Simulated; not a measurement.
# 1T-PbClBr bilayer (AA) in a perpendicular field, part 3 of 4

Aim: how the 1T-PbClBr bilayer (AA) screens a field along its normal, and what the field does to its bands. A positive field points along +c.

Plane-wave DFT, PBE-D3(BJ), built-in PAW (the session's first sound run).

So far, gap on the k-mesh (eV): step 2 (relaxing the slab) 2.78; step 4 (single point, field 0.03 V/Å) 2.76; step 5 (atoms held, field -0.03 V/Å) 2.78; step 6 (single point, field 0.15 V/Å) 2.62; step 7 (single point, field 0.25 V/Å) 2.47.

### 8. Single point, field -0.25 V/Å

The input, input.yaml:

```yaml
crystal:
  lattice:
    - [4.3757140905, 0.0, 0.0]
    - [-2.1878570452, 3.789479562, 0.0]
    - [0.0, 0.0, 27.2156388092]
  atoms:
    - { symbol: Br, position: [0.6666666667, 0.3333333333, 0.3306922194] }
    - { symbol: Pb, position: [0.0, 0.0, 0.3939177387] }
    - { symbol: Cl, position: [0.3333333333, 0.6666666667, 0.4478133212] }
    - { symbol: Br, position: [0.6666666667, 0.3333333333, 0.5519945107] }
    - { symbol: Pb, position: [0.0, 0.0, 0.6149503287] }
    - { symbol: Cl, position: [0.3333333333, 0.6666666667, 0.6693077806] }
kpoints:
  mp_grid: { grid: [18, 18, 1] }
  band_path:
    path: [[0, 0, 0], [0.5, 0, 0], [0.33333333, 0.33333333, 0], [0, 0, 0]]
    npoints: 16
hamiltonian:
  xc: pbe
  dispersion: d3bj
scf:
  occupations: { method: fermi_dirac, width: 0.05 }
  convergence: { dr2_threshold: 1.0e-10 }
efield:
  axis: 3
  dipole_correction: true
  ramp_position: 0.953
  ramp_width: 0.0874
  amplitude: -0.25
output:
  dos: { projected: true, e_range: [-6, 5] }
  bader: true
  write_potential: true
  write_density: true
  volumetric_format: npy
  elf: true
```

On the command line:

```
> dft run input.yaml --threads 4 --pin off --max-ram 6144MiB --backend cpu --events-out ev --progress --plain --runs-dir out
```

Numbers of over 12 decimals in the logs are rounded to 6 here.

The program printed:

```text
[...]
Crystal: 6 atoms, lattice volume = 451.281 Å³
Basis set: ecut = 420 eV, 8869 PW (Γ)
Bands: 34, of which v1, the nominal top of the filled ones, is band 28 counted from 1 (27 counted from 0)
Symmetry: 6 space group operations
[...]
k-points: 37 of 324 (time reversal used)
[...]
k-point 36: bands = [... 24 lower, -3.5101, -3.3496, -2.9051, -2.4606, 1.8648, 1.9869, 2.3377, 2.3430, ... 2 higher]
--- Bader charges: 6 sites ---
  site symbol  charge [e]  shift [e]
     0     Br     -0.5492     0.0000
     1     Pb      1.2005     0.0000
     2     Cl     -0.6508     0.0000
     3     Br     -0.5477     0.0000
     4     Pb      1.1998     0.0000
     5     Cl     -0.6527     0.0000
  estimated error of the sums over rays = 2.1e-4 e
[key lines of the parts left out:]
SCF converged after 12 iterations
Free energy (F): -31545.567443 eV
Fermi energy:    -1.120635 eV
Dipole field:    D = -0.084248 V/Å  (p = -0.210110 e·Å, saw-weighted, corrected)
```

Run time: 22 s. Hardware: 4 threads of AMD EPYC 9R14 (Zen 4), shared host; peak memory 1.1 GiB; 85 s of CPU time.

The dipole is -0.210 e·Å, -0.199 e·Å from its value without field, and the gap 2.543 eV.

### 9. Response, atoms held

This step: plane-wave DFT, PBE-D3(BJ), built-in PAW; response to a field along the normal, atoms held.

The dipoles give the slope, and the difference of two potentials shows where the field is screened.

This step gave:

- equivalent conductor thickness p/(ε₀AE): 8.688 Å
- distance between the outer atoms: 9.216 Å

Table of dipole of the cell by applied field:

```
applied field (V/Å)  dipole of the cell (e·Å)
             -0.250                    -0.210
             -0.030                   -0.0350
              0.000                   -0.0111
              0.030                    0.0128
              0.150                     0.108
              0.250                     0.188
```

Local field over the applied field, running mean. From the potentials at -0.03 and 0.03 V/Å; running mean over 2.5 Å. Local field over applied field against z:

```
z (Å)  local field over applied field
  4.5                           0.999
  5.0                           0.998
  5.5                           0.993
  6.0                           0.979
  6.5                           0.941
  7.0                           0.855
  7.5                           0.720
  8.0                           0.560
  8.5                           0.398
  9.0                           0.261
  9.5                           0.175
 10.0                           0.141
 10.5                           0.134
 11.0                           0.153
 11.5                           0.198
 12.0                           0.273
 12.5                           0.369
 13.0                           0.446
 13.5                           0.468
 14.0                           0.437
 14.5                           0.358
 15.0                           0.257
 15.5                           0.181
 16.0                           0.145
 16.5                           0.134
 17.0                           0.150
 17.5                           0.193
 18.0                           0.275
 18.5                           0.404
 19.0                           0.562
 19.5                           0.716
 20.0                           0.847
 20.5                           0.936
 21.0                           0.978
 21.5                           0.993
 22.0                           0.998
 22.5                           0.999
 23.0                           1.000
```

Electrons, planar mean, per unit field. The induced electron density by z:

z (Å), induced electron density (e/Å³ per V/Å) and a bar from the least value:
```
      4.5    0.00000 ###############
      5.0    0.00001 ###############
      5.5    0.00003 ###############
      6.0    0.00009 ###############
      6.5    0.00028 ################
      7.0    0.00080 ##################
      7.5    0.00196 ########################
      8.0    0.00321 ##############################
      8.5    0.00216 #########################
      9.0    0.00098 ###################
      9.5    0.00038 ################
     10.0   -0.00032 #############
     10.5   -0.00026 #############
     11.0    0.00028 ################
     11.5   -0.00039 #############
     12.0   -0.00105 #########
     12.5   -0.00174 ######
     13.0   -0.00214 ####
     13.5   -0.00011 ##############
     14.0    0.00224 #########################
     14.5    0.00206 ########################
     15.0    0.00099 ###################
     15.5    0.00040 ################
     16.0   -0.00026 #############
     16.5   -0.00026 #############
     17.0    0.00031 ################
     17.5   -0.00027 #############
     18.0   -0.00109 #########
     18.5   -0.00184 ######
     19.0   -0.00301 
     19.5   -0.00210 ####
     20.0   -0.00088 ##########
     20.5   -0.00031 #############
     21.0   -0.00009 ##############
     21.5   -0.00003 ##############
     22.0   -0.00001 ##############
     22.5    0.00000 ###############
     23.0    0.00000 ###############
```

The smaller of the gaps on the path and on the k-mesh, counted as 0 under 0.03 eV. Table of gap by applied field:

```
applied field (V/Å)  gap (eV)
             -0.250      2.54
             -0.030      2.78
              0.000      2.78
              0.030      2.76
              0.150      2.62
              0.250      2.47
```

By hand: between -0.03 and 0.03 V/Å the dipole changes by 0.04777 e·Å, a slope of 0.7961 e·Å²/V. A perfect conductor of thickness t has p = ε₀AEt, so t = 180.95 × 0.7961 / 16.582 = 8.69 Å (e/ε₀ = 180.95 V·Å, A in Å²).

The induced dipole is that of a conductor 8.69 Å thick.

### 10. With spin-orbit coupling, k-mesh 12×12×1

This step: plane-wave DFT, PBE, fully relativistic PAW with spin-orbit coupling.

Heavy atoms split their bands by spin-orbit coupling, so this run uses fully relativistic files and two-component states.

The input, input.yaml:

```yaml
crystal:
  lattice:
    - [4.3757140905, 0.0, 0.0]
    - [-2.1878570452, 3.789479562, 0.0]
    - [0.0, 0.0, 27.2156388092]
  atoms:
    - { symbol: Br, position: [0.6666666667, 0.3333333333, 0.3306922194] }
    - { symbol: Pb, position: [0.0, 0.0, 0.3939177387] }
    - { symbol: Cl, position: [0.3333333333, 0.6666666667, 0.4478133212] }
    - { symbol: Br, position: [0.6666666667, 0.3333333333, 0.5519945107] }
    - { symbol: Pb, position: [0.0, 0.0, 0.6149503287] }
    - { symbol: Cl, position: [0.3333333333, 0.6666666667, 0.6693077806] }
kpoints:
  mp_grid: { grid: [12, 12, 1] }
  band_path: { path: [[0, 0, 0], [0.12, 0, 0]], npoints: 24 }
hamiltonian:
  xc: pbe
  pseudopotentials: { kind: paw_fr }
magnetization:
  noncollinear: true
  spin_orbit: true
scf:
  occupations: { method: fermi_dirac, width: 0.05 }
  convergence: { dr2_threshold: 1.0e-09 }
efield:
  axis: 3
  dipole_correction: true
  ramp_position: 0.97
  ramp_width: 0.06
  amplitude: 0
output:
  write_potential: true
  write_density: true
  volumetric_format: npy
```

The program printed:

```text
[...]
non-collinear run that drives no moment, with spin-orbit: no starting moment large enough to seed its density (crystal.atoms[].spin), no starting occupations that ask for one, no magnetisation constraint and no magnetic field, so the semilocal B_xc is pinned to zero
Crystal: 6 atoms, lattice volume = 451.281 Å³
Basis set: ecut = 420 eV, 8869 PW (Γ)
Bands: 68, of which v1, the nominal top of the filled ones, is band 56 counted from 1 (55 counted from 0)
Symmetry: 6 space group operations + 6 with time reversal
[...]
k-points: 19 of 144 (time reversal used)
Projection manifold: j_resolved (fully-relativistic pseudo-atomic orbitals)
[...]
SCF iter   1: F=—  HF=-31622.994402 eV  |F-HF|=—  |Δ(HF+E_count)|=         —  Δρ=1.78e-2  dr2=3.56e0  dr2_m=0.00e0 (ungated)  ethr=3.10e-3  |M|=0.00e0 ∫|m|=0.00e0 μB  |m|>n=0.0e0 m-floor=0.0e0 τ_xc=0.0e0  β_m=0.30  p=0.000 e·Å  D=1.94e-8 V/Å  ΔV_dip=-0.00 eV  dr2_dipole=3.62e-4  V_vac-E_F(+/−)=5.69/5.69 eV  ⟨swp⟩=12.6  Hψ=7571  notcnv=0  defer=1
[...]
spin=Noncollinear: Resta preconditioning applied to the charge; magnetization (m_x, m_y, m_z) channels mix plain (no charge-response kernel on spin).
SCF iter   2: F=—  HF=-31622.129413 eV  |F-HF|=—  |Δ(HF+E_count)|=   8.65e-1  Δρ=9.21e-3  dr2=8.28e-1  dr2_m=0.00e0 (ungated)  ethr=3.10e-3  |M|=0.00e0 ∫|m|=0.00e0 μB  |m|>n=0.0e0 m-floor=0.0e0 τ_xc=0.0e0  β_m=0.43  p=-0.008 e·Å  D=-3.29e-3 V/Å  ΔV_dip=0.09 eV  dr2_dipole=2.32e-5  V_vac-E_F(+/−)=5.86/5.77 eV  ⟨swp⟩=3.2  Hψ=2062  notcnv=0  defer=152
[...]
SCF iter  11: F=-31621.951003 eV  HF=-31621.951003 eV  |F-HF|=4.66e-10  |Δ(HF+E_count)|=   1.42e-8  Δρ=3.24e-7  dr2=3.87e-10  dr2_m=0.00e0 (ungated)  ethr=1.79e-12  |M|=0.00e0 ∫|m|=0.00e0 μB  |m|>n=0.0e0 m-floor=0.0e0 τ_xc=0.0e0  p=-0.020 e·Å  D=-8.04e-3 V/Å  ΔV_dip=0.22 eV  dr2_dipole=6.37e-12  V_vac-E_F(+/−)=5.92/5.70 eV  ⟨swp⟩=11.4  Hψ=6175  notcnv=0
SCF 1 converged in 11 iterations: F = -31621.951003 eV  dr2 = 3.87e-10
[...]
SCF converged after 11 iterations
Magnetization: |M| = 0.0000 μB,  M = (+0.0000, +0.0000, +0.0000) μB
Absolute magnetization: 0.0000 μB (∫|m|)
  site 0: m = (+0.0000, +0.0000, +0.0000) μB, |m| = 0.0000 μB  (R = 1.26 Å)
  site 1: m = (+0.0000, +0.0000, +0.0000) μB, |m| = 0.0000 μB  (R = 1.21 Å)
  site 2: m = (+0.0000, +0.0000, +0.0000) μB, |m| = 0.0000 μB  (R = 1.21 Å)
  site 3: m = (+0.0000, +0.0000, +0.0000) μB, |m| = 0.0000 μB  (R = 1.26 Å)
  site 4: m = (+0.0000, +0.0000, +0.0000) μB, |m| = 0.0000 μB  (R = 1.21 Å)
  site 5: m = (+0.0000, +0.0000, +0.0000) μB, |m| = 0.0000 μB  (R = 1.21 Å)
Free energy (F): -31621.951003 eV
[...]
Internal energy: -31621.951003 eV  (E = F + TS)
E sigma→0 (E₀):  -31621.951003 eV
Fermi energy:    -1.348347 eV
Dipole field:    D = -0.008040 V/Å  (p = -0.020051 e·Å, saw-weighted, corrected)
Work function:   Φ+ = 5.9231 eV   Φ− = 5.7043 eV
[...]
--- Band table (eV; the first three rows and the last of 19) ---
  k-point 0: bands = [... 52 lower, -3.1997, -3.1997, -2.7664, -2.7664, -0.2842, -0.2842, -0.1149, -0.1149, ... 8 higher]
  k-point 1: bands = [... 52 lower, -3.1186, -2.9971, -2.7998, -2.7250, -0.1502, -0.1110, -0.0242, 0.0420, ... 8 higher]
  k-point 2: bands = [... 52 lower, -2.9473, -2.8255, -2.8079, -2.6903, 0.1078, 0.2171, 0.2263, 0.3565, ... 8 higher]
  k-point 18: bands = [... 52 lower, -2.8514, -2.7413, -2.5957, -2.4897, 1.0273, 1.1775, 1.2890, 1.3868, ... 8 higher]
```

The job ended after 54 s (4 threads; peak memory 3 GiB; 3.5 min of CPU time).

This step gave:

* gap on the k-mesh: 2.206 eV
* dipole along the normal: -0.02005 e·Å
* gap along the path: 2.429 eV
* smallest direct gap along the path: 2.477 eV
* step between the vacuum levels: 0.2188 eV
* ionisation energy, upper face: 7.064 eV
* electron affinity, upper face: 4.859 eV
* ionisation energy, lower face: 6.846 eV
* gap, the smaller of path and mesh: 2.206 eV

The electronic bands at the labelled points (eV, zero at the Fermi level of the run, which the smearing sets inside the gap):

```
  point  band 53  band 54  band 55  band 56  band 57  band 58  band 59  band 60
      Γ    -1.85    -1.85    -1.42    -1.42     1.06     1.06     1.23     1.23
halfway    -1.82    -1.71    -1.44    -1.39     1.13     1.16     1.28     1.32
    end    -1.68    -1.55    -1.46    -1.37     1.32     1.38     1.42     1.52
```

The gap is 2.21 eV, with the valence edge 7.06 eV and the conduction edge 4.86 eV under the upper vacuum level.

### 11. Spin splitting near the zone centre, field 0

This step: plane-wave DFT, PBE, fully relativistic PAW with spin-orbit coupling; spin splitting near the zone centre.

Levels that meet at the zone centre are followed outwards; a split that grows in proportion to k gives the Rashba parameter as ΔE/2k.

This step gave:

```
largest split over 2k that stays linear in k : 0.7328 eV Å
```

Groups of levels that meet at the zone centre and whose split, tested at two k, grows in proportion to k or stays under 1 meV; groups that fail this test are left out. Spin splitting, by row:

```
level at the first point (eV from the Fermi level)  states  split at k = 0.033 1/A (eV)  split over 2k (eV Å)
                                            -2.328       2                       0.0223                0.3362
                                            -2.249       2                       0.0458                0.6906
                                            -1.851       2                       0.0486                0.7328
                                            -1.418       2                       0.0206                0.3106
                                             1.064       2                       0.0082                0.1236
                                             1.233       2                       0.0148                0.2232
```

### 12. With spin-orbit coupling, k-mesh 12×12×1, field 0.2 V/Å

This step: plane-wave DFT, PBE, fully relativistic PAW with spin-orbit coupling.

The same in a field along the normal.

input.yaml, as its differences from that of step 10:

```diff
@@ -27,5 +27,5 @@
   dipole_correction: true
-  ramp_position: 0.97
-  ramp_width: 0.06
-  amplitude: 0
+  ramp_position: 0.953
+  ramp_width: 0.0874
+  amplitude: 0.2
 output:
```

The program printed:

```text
[...]
Crystal: 6 atoms, lattice volume = 451.281 Å³
Basis set: ecut = 420 eV, 8869 PW (Γ)
Bands: 68, of which v1, the nominal top of the filled ones, is band 56 counted from 1 (55 counted from 0)
Symmetry: 6 space group operations + 6 with time reversal
[...]
k-points: 19 of 144 (time reversal used)
[...]
k-point 1: bands = [... 52 lower, -3.1458, -3.1118, -2.7249, -2.6365, -0.2927, -0.2636, 0.1275, 0.1904, ... 8 higher]
  k-point 2: bands = [... 52 lower, -3.0678, -2.9863, -2.6771, -2.5594, -0.0382, 0.0609, 0.3848, 0.5024, ... 8 higher]
  k-point 18: bands = [... 52 lower, -2.9674, -2.8633, -2.4780, -2.3762, 0.9069, 1.0532, 1.4092, 1.5071, ... 8 higher]
[key lines of the parts left out:]
SCF converged after 12 iterations
Magnetization: |M| = 0.0000 μB,  M = (+0.0000, +0.0000, +0.0000) μB
Free energy (F): -31621.963081 eV
Fermi energy:    -1.354235 eV
Dipole field:    D = 0.056489 V/Å  (p = 0.140880 e·Å, saw-weighted, corrected)
```

Elapsed: 55 s, on 4 threads; peak memory 3 GiB.

This step gave:

```yaml
gap_on_the_k_mesh: 1.954 eV
dipole_along_the_normal: 0.1409 e·Å
gap_along_the_path: 2.180 eV
smallest_direct_gap_along_the_path: 2.273 eV
gap_the_smaller_of_path_and_mesh: 1.954 eV
```

The dipole is 0.141 e·Å, and the gap 1.954 eV.

### 13. Spin splitting near the zone centre, field 0.2 V/Å

This step: plane-wave DFT, PBE, fully relativistic PAW with spin-orbit coupling; spin splitting near the zone centre.

This step gave:

- largest split over 2k that stays linear in k: 0.3679 eV Å

### 14. Varying the input

This step: plane-wave DFT, PBE-D3(BJ), built-in PAW.

A run with a changed input: it repeats the earlier run at 0.03 V/Å with scf.occupations.width from 0.05 removed, scf.occupations.method from fermi_dirac to tetrahedron_uncorrected and scf.mixing.preconditioner to none.

input.yaml, the sections that differ from step 12:

```yaml
kpoints:
  mp_grid: { grid: [18, 18, 1] }
  band_path:
    path: [[0, 0, 0], [0.5, 0, 0], [0.33333333, 0.33333333, 0], [0, 0, 0]]
    npoints: 16
hamiltonian:
  xc: pbe
  dispersion: d3bj
scf:
  occupations: { method: tetrahedron_uncorrected }
  convergence: { dr2_threshold: 1.0e-10 }
  mixing: { preconditioner: none }
efield:
  axis: 3
  dipole_correction: true
  ramp_position: 0.97
  ramp_width: 0.06
  amplitude: 0.03
# crystal, output: as in step 12
# magnetization: removed
```

The program printed:

```text
[...]
Crystal: 6 atoms, lattice volume = 451.281 Å³
Basis set: ecut = 420 eV, 8869 PW (Γ)
Bands: 34, of which v1, the nominal top of the filled ones, is band 28 counted from 1 (27 counted from 0)
Symmetry: 6 space group operations
[...]
k-points: 37 of 324 (time reversal used)
[...]
SCF iter   1: F=—  HF=-31546.660200 eV  |F-HF|=—  |Δ(HF+E_count)|=         —  Δρ=1.83e-2  dr2=3.78e0  ethr=3.10e-3  p=0.030 e·Å  D=1.19e-2 V/Å  ΔV_dip=-0.32 eV  dr2_dipole=1.03e-5  V_vac-E_F(+/−)=7.48/7.05 eV  ⟨swp⟩=10.7  Hψ=6622  notcnv=0
[...]
SCF iter  13: F=-31545.539818 eV  HF=-31545.539818 eV  |F-HF|=6.91e-11  |Δ(HF+E_count)|=  6.11e-10  Δρ=1.24e-7  dr2=3.52e-11  ethr=1.00e-12  p=0.013 e·Å  D=5.13e-3 V/Å  ΔV_dip=-0.14 eV  dr2_dipole=1.16e-13  V_vac-E_F(+/−)=7.34/6.73 eV  ⟨swp⟩=7.9  Hψ=3697  notcnv=0
SCF 1 converged in 13 iterations: F = -31545.539818 eV  dr2 = 3.52e-11
[...]
SCF converged after 13 iterations
Stability not checked: this state was not tested for a lower state beside it, because the mixer in use, unlike msr1, does not test its closes by its own steps (another_mixer; see scf.mixing.algorithm and scf.lower_state_search)
Free energy (F): -31545.539818 eV
[...]
Internal energy: -31545.539818 eV  (E = F + TS)
E sigma→0 (E₀):  -31545.539818 eV
Fermi energy:    -2.560458 eV
Dipole field:    D = 0.005129 V/Å  (p = 0.012790 e·Å, saw-weighted, corrected)
Work function:   not extracted (applied field tilts the vacuum); planar V_es + V_field profile in the machine report
[...]
--- Band table (eV; the first three rows and the last of 37) ---
  k-point 0: bands = [... 24 lower, -3.4655, -3.4655, -3.2844, -2.8076, 0.1977, 0.3911, 1.8636, 1.8636, ... 2 higher]
  k-point 1: bands = [... 24 lower, -3.4819, -3.4665, -3.1910, -2.8015, 0.2813, 0.4652, 1.8259, 1.8902, ... 2 higher]
  k-point 2: bands = [... 24 lower, -3.4769, -3.4700, -3.0291, -2.7938, 0.4945, 0.6628, 1.7061, 1.8624, ... 2 higher]
  k-point 36: bands = [... 24 lower, -3.5626, -3.4698, -2.8152, -2.5605, 1.9418, 2.1019, 2.2628, 2.3278, ... 2 higher]
```

Elapsed: 15 s, on 4 threads; peak memory 1.1 GiB; 59 s of CPU time.

Numbers from this step:

```
gap on the k-mesh                  : 2.758 eV
dipole along the normal            : 0.01279 e·Å
gap along the path                 : 2.758 eV
smallest direct gap along the path : 3.005 eV
gap, the smaller of path and mesh  : 2.758 eV
```

[end of part 3 of 4]

[Logs are printed without paths, hosts, clocks, repeated set-up lines and the standing remarks that a program may print on its own settings, such as how far it seeks lower states.]

[Hosts, paths, dates, database ids (printed as entryN), source tags and the programs' standing remarks are cut or masked in the printed files.]

[Maps of the electrostatic potential energy from the program leave out the sawtooth potential of an applied field or a dipole correction, so their vacuum need not be flat; planar profiles and work functions include it.]
